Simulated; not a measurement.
## Cl-terminated Sn(111) slab, 1 bilayer: heat capacity C_V against temperature, fitted and tested on a withheld row

System: Cl-terminated Sn(111) slab, 1 bilayer, 2 Cl and 2 Sn in the cell. Cell as run: a = 4.831, b = 4.831, c = 35.154 Å, angles 90.0, 90.0, 120.0°, 4 atoms. From the study “Cl-terminated Sn(111) slab, 1 bilayer: from the cell to its phonons”.

Method: DFT PBEsol, scalar-relativistic, plane waves, PAW; PAW set soft_1. Settings shared by all rows: cutoff 420 eV, 12×12×1 k-mesh, 3×3×1 q-mesh, Methfessel-Paxton occupations, smearing width 0.2 eV, PAW set soft 1. Values taken over the cell's volume include its vacuum. The program's warnings: eigensolver not converged, phonon interpolation lacks dipole term and symmetry narrowed by fft grid. In a sheet or slab the interpolated bending branch near Γ is rough, since the rotational sum rule isn't imposed. Spin-orbit coupling is left out, which can matter for the heavy elements here. A phonon run warned that its eigensolver left some bands unconverged in a pass. The starting cell was built on a prototype and not taken from a measurement. These are harmonic frequencies at zero temperature: anharmonic shifts, linewidths and thermal expansion are left out.

Harmonic thermodynamic functions per atom, from the density of states. Interpolated from a 3×3×1 q mesh.

The table, with one value held back:

```
temperature (K)  heat capacity C_V (J/mol-atom/K)
              0                              0.00
            100                             18.88
            200                             22.52
            300                             23.72
            400                                 ?
            500                             24.46
            600                             24.59
            700                             24.68
            800                             24.73
            900                             24.77
           1000                             24.80
```

**Question.** Choose a law, fit it, and give the withheld heat capacity C_V (temperature = 400 K).

**Law.** At high temperature the harmonic heat capacity approaches 3R as C_V = 3R (1 − Θ²/20T² + b/T⁴), a parabola in 1/T², with Θ the second-moment Debye temperature. Only rows above 0.85 × 3R are used. In symbols, C_V = c0 + c1 w + c2 w², w = 10⁴/T², with heat capacity C_V in J/mol-atom/K.

**Fit.** Least squares on 8 rows gives c0 = 24.9127, c1 = -11.6784 and c2 = 8.4322.

```
temperature (K)         w  computed     fit  computed − fit
            200      0.25     22.52  22.520           0.000
            300   0.11111     23.72  23.719           0.001
            500      0.04     24.46  24.459           0.001
            600  0.027778     24.59  24.595          -0.005
            700  0.020408     24.68  24.678           0.002
            800  0.015625     24.73  24.732          -0.002
            900  0.012346     24.77  24.770           0.000
           1000      0.01     24.80  24.797           0.003
```

The intercept, 24.91, stands against 3R = 24.94 J/(mol K). From the linear term, Θ = √(−20 × 10⁴ c1 / c0) = 306 K.

**Prediction.** At temperature = 400 K, w = 0.0625, so the law predicts 24.216 J/mol-atom/K. The computed value is 24.21 J/mol-atom/K, within one unit of its last digit of the prediction. The row lies between fitted rows, so this is an interpolation. The miss is of the size of the rounding of the printed values.

Measured cost: 17 min on 4 threads of Arm Neoverse V1, shared host (DFPT phonons, PBEsol, SnCl, 4 atoms, k-mesh 12×12×1, cutoff 420 eV, q-mesh 3×3×1).

[Logs are printed without paths, hosts, clocks, repeated set-up lines and the standing remarks that a program may print on its own settings, such as how far it seeks lower states.]

[Hosts, paths, dates, database ids (printed as entryN), source tags and the programs' standing remarks are cut or masked in the printed files.]
